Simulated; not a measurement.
# MgSnO3 (model cell, started as cubic perovskite with Sn in the octahedra): a soft mode frozen in, part 2 of 2

Which phase does MgSnO3 (model cell, started as cubic perovskite with Sn in the octahedra) fall into along its unstable mode, and how much energy does it gain?

DFT PBEsol, scalar-relativistic, plane waves, PAW; PAW set soft_1.

So far, highest frequency on the path or at a solved wavevector (cm⁻¹): step 2 (phonons on a q mesh) 891. Also lowest frequency on the path (cm⁻¹): step 2 -325.

The structure was built from a prototype and need not be the compound's stable phase.

## (6) Relaxing from the distorted cell

Starting from the lowest point found, all atoms and the cell are let go, so that strain and other modes of the same symmetry can join in.

Contents of input.yaml:

```yaml
crystal:
  lattice:
    - [3.9858775945, 3.9858775945, 0.0]
    - [3.9858775945, 0.0, 3.9858775945]
    - [3.9858775945, 0.0, -3.9858775945]
  atoms:
    - { symbol: Mg, position: [0.0, 0.0, 0.0] }
    - { symbol: Mg, position: [0.0, 0.5, 0.5] }
    - { symbol: Sn, position: [0.5, 0.25, 0.75] }
    - { symbol: Sn, position: [0.5, 0.75, 0.25] }
    - { symbol: O, position: [0.3935581792, 0.1064418208, 0.1064418208] }
    - { symbol: O, position: [0.6064418208, 0.3935581792, 0.3935581792] }
    - { symbol: O, position: [0.0, 0.5532209104, -0.0532209104] }
    - { symbol: O, position: [0.0, -0.0532209104, 0.5532209104] }
    - { symbol: O, position: [0.5, -0.0532209104, 0.5532209104] }
    - { symbol: O, position: [0.5, 0.5532209104, -0.0532209104] }
kpoints:
  mp_grid: { grid: [6, 6, 6] }
hamiltonian:
  xc: pbesol
  pseudopotentials: { kind: paw, paw: { folder: soft_1 }, xc_functional: pbe }
scf:
  occupations: { method: fixed }
output:
  forces: true
  stress: true
  eigenvalues: true
relax:
  adjacent_minimum: "off"
  f_tol: 0.002
  max_steps: 120
  cell: { stress_tol: 0.03 }
```

Command:

```sh
dft run input.yaml --threads 8 --pin off --max-ram 16384MiB --backend cpu --events-out ev --progress --plain --runs-dir out
```

Numbers of over 12 decimals in the logs are rounded to 6 here.

Log:

```text
[...]
Crystal: 10 atoms, lattice volume = 126.649 Å³
Basis set: ecut = 420 eV, 2445 PW (Γ), exchange–correlation on 80×80×80 points (8 copies of the dense FFT grid, shifted against one another)
Bands: 52, of which v1, the nominal top of the filled ones, is band 42 counted from 1 (41 counted from 0)
Symmetry: 8 space group operations
[...]
k-points: 46 of 216
[...]
SCF iter   1: F=—  HF=-19092.209572 eV  |F-HF|=—  |Δ(HF+E_count)|=         —  Δρ=6.29e-2  dr2=3.21e0  ethr=3.10e-3  ⟨swp⟩=4.0  Hψ=9029  notcnv=0  defer=344
[...]
SCF iter   9: F=-19091.774038 eV  HF=-19091.774038 eV  |F-HF|=3.27e-9  |Δ(HF+E_count)|=   1.50e-7  Δρ=4.15e-6  dr2=2.80e-8  ethr=1.19e-10  ⟨swp⟩=13.1  Hψ=13346  notcnv=0
SCF 1 converged in 9 iterations: F = -19091.774038 eV  dr2 = 2.80e-8
[...]
relax step   1: F+E_penalty+E_count = -19091.77403783 eV  Δ(F+E_penalty+E_count) = +0.000e0 eV  max|allowed force component| = 1.107e0 eV/Å  Δτ_max = 0.0000 Å  P = -9.020 GPa  Ω = 126.649 Å³  (9 SCF iters, dr2 threshold 1.00e-7 eV, accepted)
Crystal: 10 atoms, lattice volume = 116.837 Å³
Basis set: ecut = 420 eV, 2269 PW (Γ), exchange–correlation on 80×80×80 points (8 copies of the dense FFT grid, shifted against one another)
[...]
iter 1 solved again at ethr=5.32e-4 eV; its pass at ethr=3.10e-3 eV (dr2=4.47e-1 eV) is discarded
[...]
SCF iter   7: F=-19093.517384 eV  HF=-19093.517384 eV  |F-HF|=9.07e-8  |Δ(HF+E_count)|=   3.89e-6  Δρ=2.14e-5  dr2=4.92e-7  ethr=1.19e-9  ⟨swp⟩=14.3  Hψ=14499  notcnv=0
SCF 2 converged in 7 iterations: F = -19093.517384 eV  dr2 = 4.92e-7
relax step   2: F+E_penalty+E_count = -19093.51738395 eV  Δ(F+E_penalty+E_count) = -1.743e0 eV  max|allowed force component| = 7.297e-1 eV/Å  Δτ_max = 0.1949 Å  P = -1.883 GPa  Ω = 116.837 Å³  energy of the carried Pulay correction = +2.204e-2 eV  (7 SCF iters, dr2 threshold 1.00e-6 eV, accepted)
Crystal: 10 atoms, lattice volume = 110.860 Å³
Basis set: ecut = 420 eV, 2161 PW (Γ), exchange–correlation on 80×80×80 points (8 copies of the dense FFT grid, shifted against one another)
[...]
SCF iter   8: F=-19093.488239 eV  HF=-19093.488239 eV  |F-HF|=4.09e-8  |Δ(HF+E_count)|=   6.64e-7  Δρ=7.57e-6  dr2=7.92e-8  ethr=1.19e-9  ⟨swp⟩=14.0  Hψ=13218  notcnv=0
SCF 3 converged in 8 iterations: F = -19093.488239 eV  dr2 = 7.92e-8
relax step   3: F+E_penalty+E_count = -19093.48823907 eV  Δ(F+E_penalty+E_count) = +2.914e-2 eV  max|allowed force component| = 1.659e0 eV/Å  Δτ_max = 0.1934 Å  P = +5.833 GPa  Ω = 110.860 Å³  energy of the carried Pulay correction = +3.636e-2 eV  (8 SCF iters, dr2 threshold 1.00e-6 eV, rejected (line search))
[... from here on, the SCF cycles and remarks between the steps are left out ...]
relax step   4: F+E_penalty+E_count = -19093.84420596 eV  Δ(F+E_penalty+E_count) = -3.268e-1 eV  max|allowed force component| = 4.696e-1 eV/Å  Δτ_max = 0.0949 Å  P = -1.111 GPa  Ω = 115.441 Å³  energy of the carried Pulay correction = +2.532e-2 eV  (11 SCF iters, accepted)
relax step   5: F+E_penalty+E_count = -19093.89363825 eV  Δ(F+E_penalty+E_count) = -4.943e-2 eV  max|allowed force component| = 2.928e-1 eV/Å  Δτ_max = 0.0679 Å  P = +0.675 GPa  Ω = 113.827 Å³  energy of the carried Pulay correction = +2.916e-2 eV  (6 SCF iters, dr2 threshold 1.00e-6 eV, accepted)
relax step   6: F+E_penalty+E_count = -19093.91239008 eV  Δ(F+E_penalty+E_count) = -1.875e-2 eV  max|allowed force component| = 2.696e-2 eV/Å  Δτ_max = 0.0251 Å  P = +0.033 GPa  Ω = 114.316 Å³  energy of the carried Pulay correction = +2.799e-2 eV  (6 SCF iters, dr2 threshold 1.00e-6 eV, accepted)
relax step   7: F+E_penalty+E_count = -19093.91244781 eV  Δ(F+E_penalty+E_count) = -5.773e-5 eV  max|allowed force component| = 1.087e-2 eV/Å  Δτ_max = 0.0047 Å  P = -0.009 GPa  Ω = 114.356 Å³  energy of the carried Pulay correction = +2.790e-2 eV  (6 SCF iters, dr2 threshold 4.86e-8 eV, accepted)
relax step   8: F+E_penalty+E_count = -19093.91250412 eV  Δ(F+E_penalty+E_count) = -5.631e-5 eV  max|allowed force component| = 5.339e-4 eV/Å  Δτ_max = 0.0012 Å  P = +0.000 GPa  Ω = 114.350 Å³  energy of the carried Pulay correction = +2.791e-2 eV  (4 SCF iters, dr2 threshold 2.47e-8 eV, accepted)
relax step   9: F+E_penalty+E_count = -19093.89831265 eV  Δ(F+E_penalty+E_count) = +1.419e-2 eV  max|allowed force component| = 3.353e-4 eV/Å  Δτ_max = 0.0000 Å  P = -0.263 GPa  Ω = 114.350 Å³  stress off target by 3.40e-1 GPa  SCF on the basis re-selected at this cell (its energy is not comparable with the rows above)  (7 SCF iters)
relax step  10: F+E_penalty+E_count = -19093.89892052 eV  Δ(F+E_penalty+E_count) = -6.079e-4 eV  max|allowed force component| = 2.057e-3 eV/Å  Δτ_max = 0.0003 Å  P = +0.040 GPa  Ω = 114.157 Å³  energy of the carried Pulay correction = +4.614e-4 eV  (5 SCF iters, dr2 threshold 2.90e-7 eV, accepted)
relax step  11: F+E_penalty+E_count = -19093.89886311 eV  Δ(F+E_penalty+E_count) = +5.741e-5 eV  max|allowed force component| = 1.482e-4 eV/Å  Δτ_max = 0.0002 Å  P = -0.000 GPa  Ω = 114.183 Å³  energy of the carried Pulay correction = +3.988e-4 eV  (5 SCF iters, dr2 threshold 6.53e-9 eV, accepted)
[...]
SCF iter   5: F=-19093.898523 eV  HF=-19093.898523 eV  |F-HF|=3.64e-12  |Δ(HF+E_count)|=  1.82e-11  Δρ=8.55e-8  dr2=8.46e-12  ethr=1.00e-12  ⟨swp⟩=12.8  Hψ=12634  notcnv=0
SCF 12 converged in 5 iterations: F = -19093.898523 eV  dr2 = 8.46e-12
relax step  12: F+E_penalty+E_count = -19093.89852265 eV  Δ(F+E_penalty+E_count) = +3.405e-4 eV  max|allowed force component| = 1.593e-4 eV/Å  Δτ_max = 0.0000 Å  P = -0.005 GPa  Ω = 114.183 Å³  stress off target by 7.81e-3 GPa  SCF on the basis re-selected at this cell (its energy is not comparable with the rows above)  (5 SCF iters)
[...]
SCF converged after 5 iterations
Free energy (F): -19093.898523 eV
[...]
Internal energy: -19093.898523 eV  (E = F + TS)
E sigma→0 (E₀):  -19093.898523 eV
Fermi energy:    9.026625 eV
[...]
--- Forces (eV/Å), atoms counted from 1 ---
  atom   1  Mg    -0.00015935     0.00015935     0.00000000
  atom   2  Mg     0.00015935    -0.00015935     0.00000000
  atom   3  Sn     0.00000000     0.00000000     0.00000000
  atom   4  Sn     0.00000000     0.00000000     0.00000000
  atom   5  O      0.00001966    -0.00001966     0.00000000
  atom   6  O     -0.00001966     0.00001966     0.00000000
  atom   7  O      0.00000000    -0.00000000     0.00008930
  atom   8  O     -0.00000000     0.00000000    -0.00008930
  atom   9  O      0.00000000     0.00000000    -0.00008930
  atom  10  O     -0.00000000     0.00000000     0.00008930
  max |Σ_I F_I| component: 8.67e-19 eV/Å
--- Stress (GPa, compression-positive) ---
       -0.005267       0.002541       0.000000
        0.002541      -0.005267      -0.000000
        0.000000      -0.000000      -0.004805
  P = ⅓ Tr σ = -0.0051 GPa (-0.051 kbar)
--- Band table (eV; the first three rows and the last of 46) ---
  k-point 0: bands = [... 38 lower, 7.6534, 7.8413, 7.9592, 8.9554, 10.4040, 14.9646, 15.4650, 16.1627, ... 6 higher]
  k-point 1: bands = [... 38 lower, 7.7748, 7.8267, 7.8370, 8.9551, 11.0201, 14.4180, 15.4659, 16.3976, ... 6 higher]
  k-point 2: bands = [... 38 lower, 7.5784, 7.6165, 8.0089, 8.9069, 12.0802, 14.1377, 14.6119, 16.4695, ... 6 higher]
  k-point 45: bands = [... 38 lower, 7.7631, 7.8417, 8.1978, 8.2203, 13.6767, 14.2961, 15.6542, 15.7654, ... 6 higher]
--- Relaxed structure (10 steps of the walk, 9 accepted, 2 SCFs on fresh bases) ---
  F+E_penalty+E_count = -19093.89852265 eV   max|allowed force component| = 1.593e-4 eV/Å   (the final SCF, on the basis selected at the relaxed cell)
  cell:  # Å, volume = 114.1829 Å³
    - [3.947967, 3.947967, 0.0]
    - [3.820719, 0.127248, 3.915281]
    - [3.820719, 0.127248, -3.915281]
  atoms:
    - { symbol: Mg, position: [0.049076, -0.049076, -0.049076] }
    - { symbol: Mg, position: [-0.049076, 0.549076, 0.549076] }
    - { symbol: Sn, position: [0.5, 0.250000, 0.75] }
    - { symbol: Sn, position: [0.5, 0.75, 0.250000] }
    - { symbol: O, position: [0.335119, 0.164881, 0.164881] }
    - { symbol: O, position: [0.664881, 0.335119, 0.335119] }
    - { symbol: O, position: [0.0, 0.587855, -0.087855] }
    - { symbol: O, position: [0.0, -0.087855, 0.587855] }
    - { symbol: O, position: [0.500000, -0.087855, 0.587855] }
    - { symbol: O, position: [0.500000, 0.587855, -0.087855] }
```

Wall time 37 s (8 threads of Arm Neoverse V2, shared host); peak memory 0.73 GiB.

The steps of the relaxation:

| step | energy less that of the first step (eV) | largest force component (eV/Å) | pressure (GPa) | volume (Å³) |
| --- | --- | --- | --- | --- |
| 1 | 0.0000 | 1.1067 | -9.02 | 126.65 |
| 2 | -1.7433 | 0.7297 | -1.88 | 116.84 |
| 3 | -1.7142 | 1.6594 | 5.83 | 110.86 |
| 4 | -2.0702 | 0.4696 | -1.11 | 115.44 |
| 5 | -2.1196 | 0.2928 | 0.68 | 113.83 |
| 6 | -2.1384 | 0.0270 | 0.03 | 114.32 |
| 7 | -2.1384 | 0.0109 | -0.01 | 114.36 |
| 8 | -2.1385 | 0.0005 | 0.00 | 114.35 |
| 9* | -2.1243 | 0.0003 | -0.26 | 114.35 |
| 10 | -2.1249 | 0.0021 | 0.04 | 114.16 |
| 11 | -2.1248 | 0.0001 | 0.00 | 114.18 |
| 12* | -2.1245 | 0.0002 | -0.01 | 114.18 |

Relaxation steps marked * repeat the geometry before them on a plane-wave basis chosen anew for their cell, so energy and pressure can jump there. Relaxation step 3 was tried and not accepted.

Forces are held to the 8 operations that the run works with; a distortion that breaks them can't arise in this run.

| conventional cell, symmetrised | before | after | change |
| --- | --- | --- | --- |
| a (Å) | 5.637 | 5.583 | -1.0 % |
| b (Å) | 7.972 | 7.831 | -1.8 % |
| c (Å) | 5.637 | 5.223 | -7.3 % |
| volume (Å³/atom) | 12.66 | 11.42 | -9.8 % |

The atoms that moved most (Å, as changes of fractional coordinates times the final cell):

| atom | dx | dy | dz | length |
| --- | --- | --- | --- | --- |
| O5 | 0.216 | -0.216 | 0.000 | 0.305 |
| O6 | -0.216 | 0.216 | 0.000 | 0.305 |
| O8 | 0.000 | 0.000 | -0.271 | 0.271 |
| O9 | 0.000 | 0.000 | -0.271 | 0.271 |
| O10 | 0.000 | 0.000 | 0.271 | 0.271 |
| O7 | 0.000 | 0.000 | 0.271 | 0.271 |
| Mg2 | 0.181 | -0.181 | 0.000 | 0.256 |
| Mg1 | -0.181 | 0.181 | 0.000 | 0.256 |

Final coordinates:

```cif
data_structure
_symmetry_space_group_name_H-M 'P 1'
_symmetry_Int_Tables_number 1
_cell_length_a 5.5833
_cell_length_b 5.4721
_cell_length_c 5.4721
_cell_angle_alpha 91.369
_cell_angle_beta 59.325
_cell_angle_gamma 59.325
_cell_volume 114.18
loop_
_atom_site_label
_atom_site_type_symbol
_atom_site_fract_x
_atom_site_fract_y
_atom_site_fract_z
_atom_site_occupancy
Mg1 Mg 0.04908 0.95092 0.95092 1
Mg2 Mg 0.95092 0.54908 0.54908 1
Sn3 Sn 0.50000 0.25000 0.75000 1
Sn4 Sn 0.50000 0.75000 0.25000 1
O5 O 0.33512 0.16488 0.16488 1
O6 O 0.66488 0.33512 0.33512 1
O7 O 0.00000 0.58786 0.91214 1
O8 O 0.00000 0.91214 0.58786 1
O9 O 0.50000 0.91214 0.58786 1
O10 O 0.50000 0.58786 0.91214 1
```

This step gave:

| Quantity | Value |
| --- | --- |
| pressure | -0.005113 GPa |
| gap on the k-mesh | 1.377 eV |
| volume per atom | 11.42 Å³ |

The distorted start has space group Imma; the relaxation ends in Imma.

## (7) The new phase in its own primitive cell

The relaxed structure is symmetrised, reduced to its primitive cell and relaxed tightly, as its phonons need.

input.yaml, the sections that differ from step 6:

```yaml
crystal:
  lattice:
    - [-2.7916341516, 3.9152814766, 2.6116785169]
    - [2.7916341516, -3.9152814766, 2.6116785169]
    - [2.7916341516, 3.9152814766, -2.6116785169]
  atoms:
    - { symbol: Mg, position: [0.7009239618, 0.9509239618, 0.75] }
    - { symbol: Mg, position: [0.2990760382, 0.0490760382, 0.25] }
    - { symbol: Sn, position: [0.5, 0.5, 0.0] }
    - { symbol: Sn, position: [0.0, 0.5, 0.5] }
    - { symbol: O, position: [0.9148807577, 0.6648807577, 0.25] }
    - { symbol: O, position: [0.0851192423, 0.3351192423, 0.75] }
    - { symbol: O, position: [0.6621446365, 0.0, 0.1621446365] }
    - { symbol: O, position: [0.3378553635, 0.0, 0.8378553635] }
    - { symbol: O, position: [0.3378553635, 0.5, 0.3378553635] }
    - { symbol: O, position: [0.6621446365, 0.5, 0.6621446365] }
relax:
  adjacent_minimum: "off"
  f_tol: 0.001
  max_steps: 60
  cell: { stress_tol: 0.01 }
# kpoints, hamiltonian, scf, output: as in step 6
```

Log:

```text
[...]
Crystal: 10 atoms, lattice volume = 114.183 Å³
Basis set: ecut = 420 eV, 2253 PW (Γ), exchange–correlation on 80×80×80 points (8 copies of the dense FFT grid, shifted against one another)
Bands: 52, of which v1, the nominal top of the filled ones, is band 42 counted from 1 (41 counted from 0)
Symmetry: 8 space group operations
[...]
k-points: 46 of 216
[...]
- { symbol: Sn, position: [0.5, 0.5, 0.0] }
    - { symbol: Sn, position: [0.0, 0.500000, 0.500000] }
    - { symbol: O, position: [0.914881, 0.664881, 0.250000] }
    - { symbol: O, position: [0.085119, 0.335119, 0.750000] }
    - { symbol: O, position: [0.662145, 2.7755575615628914e-17, 0.162145] }
    - { symbol: O, position: [0.337855, -5.551115123125783e-17, 0.837855] }
    - { symbol: O, position: [0.3378553635, 0.5, 0.3378553635] }
    - { symbol: O, position: [0.662145, 0.5, 0.662145] }
[key lines of the parts left out:]
SCF converged after 7 iterations
Free energy (F): -19093.898523 eV
Fermi energy:    9.026623 eV
P = ⅓ Tr σ = -0.0051 GPa (-0.051 kbar)
```

The job ended after 6.5 s (8 threads; peak memory 0.68 GiB).

Little changed from the start: no atom moved by 0.005 Å and no cell edge by 0.1 %.

Numbers from this step:

```yaml
pressure: -0.005120 GPa
direct_gap_on_mesh: 1.449 eV
```

The largest force component left is 0.21 meV/Å and the pressure is -0.005 GPa, within the tolerances set. The cell now holds 11.42 Å³/atom.

## (8) Summary of results

* unstable mode of the parent: q = (-0.5, -0.5, -0.5), 326i cm⁻¹
* depth at the lowest point sampled: 288 meV/atom
* largest atomic shift at that point: 0.6 Å
* space group reached (within 0.01 Å): Imma
* energy gained over the parent (first relaxation, on the mesh of the frozen mode): 501 meV/atom
* volume per atom, phase reached: 11.4 Å³
* gap on the k-mesh, phase reached: 1.38 eV

Along this mode the structure falls into Imma, 501 meV/atom below the parent. At the parent's cell the well is 288.4 meV/atom deep on the steps tried, with its lowest point at a shift of 0.6 Å. That is the last step tried, so the steps alone don't bracket the bottom of the well. Relaxing atoms and cell changes the gain by +212.45 meV/atom against the lowest step (energies at zero smearing). The modes of the phase reached were not computed on this path. Of the 4 patterns followed to their end from this parent, this one ends 15.6 meV/atom above the lowest, R-3c. Each path keeps the symmetry of its pattern, so a lower phase may lie along a pattern not tried. The q mesh stands for a supercell only 8.0 Å across, so branches between the solved wavevectors are rough. Spin-orbit coupling is left out, which can matter for the heavy elements here. The PAW files were made for PBE and serve the other functionals too. The starting cell was built on a prototype and not taken from a measurement, so the phase need not exist.

[Logs are printed without paths, hosts, clocks, repeated set-up lines and the standing remarks that a program may print on its own settings, such as how far it seeks lower states.]

[Hosts, paths, dates, database ids (printed as entryN), source tags and the programs' standing remarks are cut or masked in the printed files.]
